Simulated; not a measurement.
# Nb(100) / 1 layer NaF / Nb(100): current against voltage, part 2 of 2

Aim: the current through Nb(100) / 1 layer NaF / Nb(100) against voltage, with the density solved under bias.

unnamed code; plane-wave DFT, PBE+D3(BJ), PAW files; relaxation of a short slab with its lowest layers held; PAW set soft_1 (the session's first sound run).

So far. Step 2 (Relaxation of a short slab): One spacing between layers goes from 2.90 Å at the start to 2.34 Å. The largest force component on a free atom ends at 0.0020 eV/Å, under the tolerance of 0.03, after 17 steps.

**3. Current against voltage**

Bulk layers are now laid under and over the relaxed middle, so that the leads repeat exactly. The density is solved on a 6×6 mesh with one point along the slab's normal, since vacuum closes the cell; the transmission takes a finer 16×16 mesh, because tunnelling weighs small parts of the zone. The current is taken at 300 K, and the energy step of 0.036 eV resolves that Fermi function; the density is filled with the wider smearing of 0.1 eV, which the coarser mesh needs. The outer part of each lead acts as a reservoir.

This step: plane-wave DFT, PBE, PAW files; density and current solved under bias between two reservoirs (Landauer), middle relaxed in a short slab, bulk layers laid on; PAW set soft_1.

System of this step: Nb(100) / 1 layer NaF / Nb(100). The cell holds 31 atoms: 29 Nb, 1 F and 1 Na. Its edges and angles: a = 3.306 Å, b = 3.306 Å, c = 62.946 Å, α = 90.0°, β = 90.0°, γ = 90.0°. It derives from NaF and Nb. Regions: left lead, 15 atoms (15 Nb); barrier, 2 atoms (1 F and 1 Na); right lead, 14 atoms (14 Nb). Vacuum lies along c.

The input, input.yaml:

```yaml
crystal:
  lattice:
    - [3.3063, 0.0, 0.0]
    - [0.0, 3.3063, 0.0]
    - [0.0, 0.0, 62.9458647238]
  atoms:
    - { symbol: Nb, position: [0.0, 0.0, 0.1112066699] }
    - { symbol: Nb, position: [0.5, 0.5, 0.1374697137] }
    - { symbol: Nb, position: [0.0, 0.0, 0.1637327574] }
    - { symbol: Nb, position: [0.5, 0.5, 0.1899958012] }
    - { symbol: Nb, position: [0.0, 0.0, 0.216258845] }
    - { symbol: Nb, position: [0.5, 0.5, 0.2425218887] }
    - { symbol: Nb, position: [0.0, 0.0, 0.2687849325] }
    - { symbol: Nb, position: [0.5, 0.5, 0.2950479762] }
    - { symbol: Nb, position: [0.0, 0.0, 0.32131102] }
    - { symbol: Nb, position: [0.5, 0.5, 0.3475740638] }
    - { symbol: Nb, position: [0.0, 0.0, 0.3738371075] }
    - { symbol: Nb, position: [0.5, 0.5, 0.4001001513] }
    - { symbol: Nb, position: [0.0, 0.0, 0.4263631951] }
    - { symbol: Nb, position: [0.5, 0.5, 0.452183181] }
    - { symbol: Nb, position: [0.0, 0.0, 0.4755749573] }
    - { symbol: F, position: [0.0, 0.0, 0.5133733949] }
    - { symbol: Na, position: [0.5, 0.5, 0.5130971039] }
    - { symbol: Nb, position: [0.0, 0.0, 0.5505766488] }
    - { symbol: Nb, position: [0.5, 0.5, 0.5736368049] }
    - { symbol: Nb, position: [0.0, 0.0, 0.5998998487] }
    - { symbol: Nb, position: [0.5, 0.5, 0.6261628925] }
    - { symbol: Nb, position: [0.0, 0.0, 0.6524259362] }
    - { symbol: Nb, position: [0.5, 0.5, 0.67868898] }
    - { symbol: Nb, position: [0.0, 0.0, 0.7049520238] }
    - { symbol: Nb, position: [0.5, 0.5, 0.7312150675] }
    - { symbol: Nb, position: [0.0, 0.0, 0.7574781113] }
    - { symbol: Nb, position: [0.5, 0.5, 0.783741155] }
    - { symbol: Nb, position: [0.0, 0.0, 0.8100041988] }
    - { symbol: Nb, position: [0.5, 0.5, 0.8362672426] }
    - { symbol: Nb, position: [0.0, 0.0, 0.8625302863] }
    - { symbol: Nb, position: [0.5, 0.5, 0.8887933301] }
kpoints:
  mp_grid: { grid: [6, 6, 1] }
hamiltonian:
  xc: pbe
  pseudopotentials: { kind: paw, paw: { folder: soft_1 } }
scf:
  occupations: { method: fermi_dirac, width: 0.1 }
  max_iter: 80
output:
  current_voltage:
    leads: [[5, 7], [24, 26]]
    bias: [0.25, 0.5, 1.0]
    kmesh: [16, 16]
    de: 0.036
    electrode_ends: [14, 17]
  write_potential: true
  write_density: true
  volumetric_format: npy
  elf: true
```

Launch:

```bash
> dft run input.yaml --threads 4 --pin off --max-ram 15360MiB --backend cpu --events-out ev --progress --plain --runs-dir out
```

Numbers of over 12 decimals in the logs are rounded to 6 here.

Log:

```text
[...]
Crystal: 31 atoms, lattice volume = 688.100 Å³
Basis set: ecut = 420 eV, 13595 PW (Γ)
Bands: 236, of which v1, the nominal top of the filled ones, is band 197 counted from 1 (196 counted from 0)
Symmetry: 8 space group operations
[...]
k-points: 10 of 36
[...]
SCF iter   1: F=—  HF=-134331.326016 eV  |F-HF|=—  |Δ(HF+E_count)|=         —  Δρ=7.84e-2  dr2=6.68e2  ethr=3.10e-3  ⟨swp⟩=8.1  Hψ=10081  notcnv=0  defer=2
[...]
SCF iter  12: F=-134308.980718 eV  HF=-134308.980718 eV  |F-HF|=6.20e-9  |Δ(HF+E_count)|=   4.51e-8  Δρ=1.02e-6  dr2=2.68e-8  ethr=2.54e-11  ⟨swp⟩=17.5  Hψ=8419  notcnv=0
SCF 1 converged in 12 iterations: F = -134308.980718 eV  dr2 = 2.68e-8
[...]
bias +0 V, iteration  1: dr2 3.02e-1 eV, mean Fermi level 13.1563 eV
bias +0 V, iteration  2: dr2 1.56e-3 eV, mean Fermi level 13.1555 eV
bias +0 V, iteration  3: dr2 4.69e-4 eV, mean Fermi level 13.1564 eV
bias +0 V, iteration  4: dr2 2.23e-5 eV, mean Fermi level 13.1564 eV
bias +0 V, iteration  5: dr2 6.96e-7 eV, mean Fermi level 13.1565 eV
bias +0 V, iteration  6: dr2 6.71e-8 eV, mean Fermi level 13.1565 eV
bias +0.25 V, iteration  1: dr2 2.99e2 eV, mean Fermi level 13.1547 eV
bias +0.25 V, iteration  2: dr2 1.83e1 eV, mean Fermi level 13.1511 eV
bias +0.25 V, iteration  3: dr2 8.03e-2 eV, mean Fermi level 13.1533 eV
bias +0.25 V, iteration  4: dr2 1.84e-3 eV, mean Fermi level 13.1531 eV
bias +0.25 V, iteration  5: dr2 1.56e-4 eV, mean Fermi level 13.1531 eV
bias +0.25 V, iteration  6: dr2 1.70e-5 eV, mean Fermi level 13.1531 eV
bias +0.25 V, iteration  7: dr2 2.03e-6 eV, mean Fermi level 13.1531 eV
bias +0.25 V, iteration  8: dr2 7.46e-8 eV, mean Fermi level 13.1530 eV
bias +0.5 V, iteration  1: dr2 2.05e-2 eV, mean Fermi level 13.1491 eV
bias +0.5 V, iteration  2: dr2 1.91e-3 eV, mean Fermi level 13.1488 eV
bias +0.5 V, iteration  3: dr2 7.25e-4 eV, mean Fermi level 13.1486 eV
bias +0.5 V, iteration  4: dr2 3.86e-5 eV, mean Fermi level 13.1485 eV
bias +0.5 V, iteration  5: dr2 1.88e-6 eV, mean Fermi level 13.1485 eV
bias +0.5 V, iteration  6: dr2 3.06e-7 eV, mean Fermi level 13.1485 eV
bias +0.5 V, iteration  7: dr2 2.94e-8 eV, mean Fermi level 13.1485 eV
bias +1 V, iteration  1: dr2 4.82e-1 eV, mean Fermi level 13.1423 eV
bias +1 V, iteration  2: dr2 4.02e-2 eV, mean Fermi level 13.1414 eV
bias +1 V, iteration  3: dr2 2.55e-2 eV, mean Fermi level 13.1415 eV
bias +1 V, iteration  4: dr2 1.86e-3 eV, mean Fermi level 13.1413 eV
bias +1 V, iteration  5: dr2 1.24e-4 eV, mean Fermi level 13.1413 eV
bias +1 V, iteration  6: dr2 6.78e-6 eV, mean Fermi level 13.1414 eV
bias +1 V, iteration  7: dr2 2.42e-6 eV, mean Fermi level 13.1414 eV
bias +1 V, iteration  8: dr2 1.38e-7 eV, mean Fermi level 13.1414 eV
bias +1 V, iteration  9: dr2 1.47e-8 eV, mean Fermi level 13.1414 eV
transmission: 206 of 2025 steps passed
transmission: 405 of 2025 steps passed
[...]
transmission: 2070 of 2070 steps passed
[...]
SCF converged after 12 iterations
Free energy (F): -134308.980718 eV
[...]
Internal energy: -134307.736120 eV  (E = F + TS)
E sigma→0 (E₀):  -134308.358419 eV
Entropy (-TS):   -1.244597 eV (-40.148 meV/atom)
Fermi energy:    13.150614 eV
[...]
--- Band table (eV; the first three rows and the last of 10) ---
  k-point 0: bands = [... 193 lower, 13.4796, 13.5111, 13.5111, 13.5314, 13.5370, 13.5654, 13.5654, 13.6349, ... 35 higher]
  k-point 1: bands = [... 193 lower, 13.2366, 13.2570, 13.2611, 13.3716, 13.3800, 13.4409, 13.5293, 13.5591, ... 35 higher]
  k-point 2: bands = [... 193 lower, 13.3211, 13.3262, 13.3599, 13.3727, 13.3974, 13.4608, 13.4649, 13.4808, ... 35 higher]
  k-point 9: bands = [... 193 lower, 13.3033, 13.3033, 13.7190, 13.7190, 13.8695, 13.8695, 14.3562, 14.3562, ... 35 higher]
--- Current–voltage curve ---
  leads      : [5, 7] from 7.00 to 26.84 and [24, 26] from 36.11 to 55.95 Å, reservoirs outside 19.62 and 43.32
  electrodes : end at 29.94 and 34.66 Å
  density    : 410 bands, filled at a thermal energy of 1.000e-1 eV; current at 300 K
  bias (V)   current (A)   every other point   every other energy   edges, levels   drop (V)   electrons moved   misfit (meV)   iterations
        +0      0.0000e0            0.0000e0             0.0000e0        0.0000e0     +0.000            0.00e0           38.8   6
     +0.25     1.6351e-6           1.6401e-6            1.6336e-6       5.3688e-9     +0.238           4.58e-3           40.6   8
      +0.5     3.4499e-6           3.1192e-6            3.4684e-6       3.1916e-8     +0.480           8.84e-3           42.2   7
        +1     3.8392e-6           3.5220e-6            3.8141e-6       7.4817e-8     +0.970           1.81e-2           44.6   9
  At 0 V the conductance is 6.1110e-6 S, 5.5902e13 S/m².
```

Run time: 31 min. Hardware: 4 threads of Arm Neoverse V1, shared host; peak memory 6.7 GiB; 1.9 h of CPU time.

This run has no spin polarisation although its electron count is odd.

Numbers from this step:

```yaml
free_energy: -134308.9807 eV
energy_at_zero_smearing: -134308.3584 eV
fermi_energy: 13.15 eV
conductance_at_0_v: 5.59e13 S/m²
conductance_at_0_v_per_cell: 0.07887 G₀
current_at_0p25_v: 1.64e-6 A
voltage_drop_at_0p25_v: 0.2384 V
current_at_0p5_v: 3.45e-6 A
voltage_drop_at_0p5_v: 0.4804 V
current_at_1_v: 3.84e-6 A
voltage_drop_at_1_v: 0.9703 V
cell_area: 10.93 Å²
i_v_at_the_lowest_positive_bias_per_cell: 0.08441 G₀
```

Cell area 10.932 Å². Table of current through one cell, I by bias:

```csv
bias (V),"current through one cell, I (μA)"
0.000,0
0.250,1.64
0.500,3.45
1.000,3.84
```

Curves for up to five of the biases; the window between the two Fermi levels is ±V/2. Table of transmission per spin, zone mean by energy, zero at the mean Fermi level; read off at these points:

```csv
energy (eV),0 V,0.25 V,0.5 V,1 V
-0.792,-,-,-,0.0458
-0.684,-,-,-,0.0424
-0.576,-,-,-,0.0411
-0.468,-,-,0.0837,0.0325
-0.324,-,0.0916,0.0651,0.0325
-0.252,0.143,0.0763,0.0659,0.0395
-0.216,0.122,0.0853,0.0620,0.0626
-0.108,0.0848,0.0811,0.0642,0.0576
0.000,0.0767,0.0736,0.0956,0.0473
0.108,0.110,0.0955,0.141,0.0331
0.216,0.141,0.147,0.0928,0.0590
0.324,-,0.110,0.0654,0.0539
0.468,-,-,0.0673,0.0513
0.576,-,-,-,0.0578
0.684,-,-,-,0.0803
0.792,-,-,-,0.0880
```

Open channels of the leads at 0 V, zone mean against energy, zero at the Fermi level:

```csv
energy (eV),channels left,channels right
-0.288,3.29,3.29
-0.252,3.21,3.21
-0.216,3.25,3.25
-0.180,3.00,3.00
-0.144,3.06,2.98
-0.108,2.98,2.92
-0.072,2.82,2.79
-0.036,2.65,2.65
0.000,2.57,2.57
0.036,2.51,2.51
0.072,2.48,2.48
0.108,2.36,2.32
0.144,2.18,2.18
0.180,2.18,2.18
0.216,2.09,2.09
0.252,2.01,2.01
0.288,1.87,1.87
```

Hartree potential energy less that at 0 V, planar mean against z:

```csv
z (Å),0.25 V (eV),0.5 V (eV),1 V (eV)
0.0,-0.00464,-0.00842,-0.0112
2.5,0.0627,0.126,0.256
5.0,0.120,0.239,0.480
7.5,0.121,0.242,0.484
10.0,0.121,0.242,0.484
12.5,0.121,0.241,0.483
15.0,0.119,0.236,0.477
17.5,0.117,0.233,0.470
20.0,0.117,0.235,0.473
22.5,0.114,0.226,0.462
25.0,0.113,0.228,0.462
27.5,0.111,0.220,0.446
30.0,0.111,0.225,0.462
32.5,-0.0113,-0.0114,-0.0209
35.0,-0.110,-0.216,-0.459
37.5,-0.119,-0.239,-0.489
40.0,-0.121,-0.246,-0.503
42.5,-0.121,-0.244,-0.499
45.0,-0.124,-0.252,-0.507
47.5,-0.126,-0.253,-0.508
50.0,-0.128,-0.257,-0.514
52.5,-0.128,-0.257,-0.514
55.0,-0.128,-0.257,-0.514
57.5,-0.132,-0.264,-0.525
60.0,-0.0837,-0.166,-0.326
62.5,-0.0167,-0.0324,-0.0589
```

ELF in the ca plane at fractional y = 0.000, with atoms of Nb and F within 0.2 Å of it. It is the smooth field of the valence electrons, not physical close to the nuclei.

Ten even steps from '0' (0.03) to '9' (0.78), each cell a mean:
```
62332685872433876951698982397684242685872342
42552378742553588720489951168863463378742453
24554323224664333210135410123334564223224554
55555532345555543221000001223456555432355545
55445643455456654331000001233566545543466545
35555422234555432211012200112235555322235555
33553245533663356410268730146643564246533554
52442588862543788941599971288883352588862342
72332772672333853851796882494385242672682231
```
Columns run along c (16.0 Å, from fractional 0.39 to 0.64 of the cell), rows up along a (3.3 Å). Atoms in or near the plane, at fractional coordinates: Nb at (0.43, 0.00), Nb at (0.48, 0.00), F at (0.51, 0.00), Nb at (0.55, 0.00), Nb at (0.60, 0.00).

Valence density in the ca plane at fractional y = 0.000, with atoms of Nb and F within 0.2 Å of it. It is the smooth field of the valence electrons, not physical close to the nuclei.

Ten even steps from '0' (0 e/Å³) to '9' (11 e/Å³), each cell a mean:
```
34420000034420000144410026610014431000034420
12210000012210000022100001100002210000012210
00000000000000000000000000000000000000000000
00000000000000000000000000000000000000000000
00000000000000000000000000000000000000000000
00000000000000000000000000000000000000000000
01100000001100000011000000000001100000001100
24310000023310000134310013310013421000023320
44420000134430000244410039920024441000034430
```
Columns run along c (16.0 Å, from fractional 0.37 to 0.62 of the cell), rows up along a (3.3 Å). Atoms in or near the plane, at fractional coordinates: Nb at (0.37, 0.00), Nb at (0.43, 0.00), Nb at (0.48, 0.00), F at (0.51, 0.00), Nb at (0.55, 0.00), Nb at (0.60, 0.00).

Electrostatic potential energy in the ca plane at fractional y = 0.000, with atoms of Nb and F within 0.2 Å of it. With pseudopotentials it is smooth inside the atoms' cores, unlike the true potential.

Ten even steps from '0' (-60 eV) to '9' (15 eV), each cell a mean:
```
20037999620037998410158963379841015899720037
53468999853468999743479997799874347999853368
87899999987889999987899999999988789999987889
99999999999999999999999999999999999999999999
99999999999999999999999999999999999999999999
99999999999999999998999999999999899999999999
75679999975679999865689999999986568999975679
31258999741248998521268985589852136999741147
10037999620027998400048953369740004899620026
```
Columns run along c (16.0 Å, from fractional 0.37 to 0.62 of the cell; values clipped at the 3rd and 97th percentile), rows up along a (3.3 Å). Atoms in or near the plane, at fractional coordinates: Nb at (0.37, 0.00), Nb at (0.43, 0.00), Nb at (0.48, 0.00), F at (0.51, 0.00), Nb at (0.55, 0.00), Nb at (0.60, 0.00).

The biased cycles converged, and the potential of a lead differs from one period to the next by at most 45 meV, within some hundredths of an eV as wanted.

By hand: at 1 V the transmission averages 0.0490 per spin between −V/2 and V/2, so I ≈ G0 T V = 7.748×10⁻⁵ S × 0.0490 × 1 V = 3.8e-6 A, against 3.8e-6 A from the program's sum.

**4. Differences of the sweep**

This step: plane-wave DFT, PBE, PAW files; density and current solved under bias between two reservoirs (Landauer), differences of the sweep; PAW set soft_1.

The dI/dV by differences by bias:

```csv
bias (V),dI/dV by differences (G0 a cell)
0.125,0.0844
0.375,0.0937
0.750,0.0100
```

**5. What came out**

| Quantity | Value |
| --- | --- |
| conductance at 0 V | 5.6e13 S/m² |
| current density at 0.25 V | 1.50e13 A/m² |
| current density at 0.5 V | 3.16e13 A/m² |
| current density at 1 V | 3.51e13 A/m² |
| voltage drop at 1 V | 0.970 V |

**Reading.** The junction passes 3.5e13 A/m² at 1 V and has a conductance of 5.6e13 S/m² at 0 V. With 0.079 G0 per surface cell the junction lies between tunnelling and contact. 97.0 % of the bias falls between the cuts in the two leads at 1 V, the rest at the reservoirs. I/V changes by a factor of 0.59 from 0.25 to 1 V: the curve is sublinear. On every other k-point the current differs by up to 9.6 % (at 0.5 V), a sign, though no proof, that the mesh serves. A semilocal functional makes the barrier's gap too small, which is expected to leave the current too high. The NaF is strained by 0.90 % in plane.

[Logs are printed without paths, hosts, clocks, repeated set-up lines and the standing remarks that a program may print on its own settings, such as how far it seeks lower states.]

[Hosts, paths, dates, database ids (printed as entryN), source tags and the programs' standing remarks are cut or masked in the printed files.]
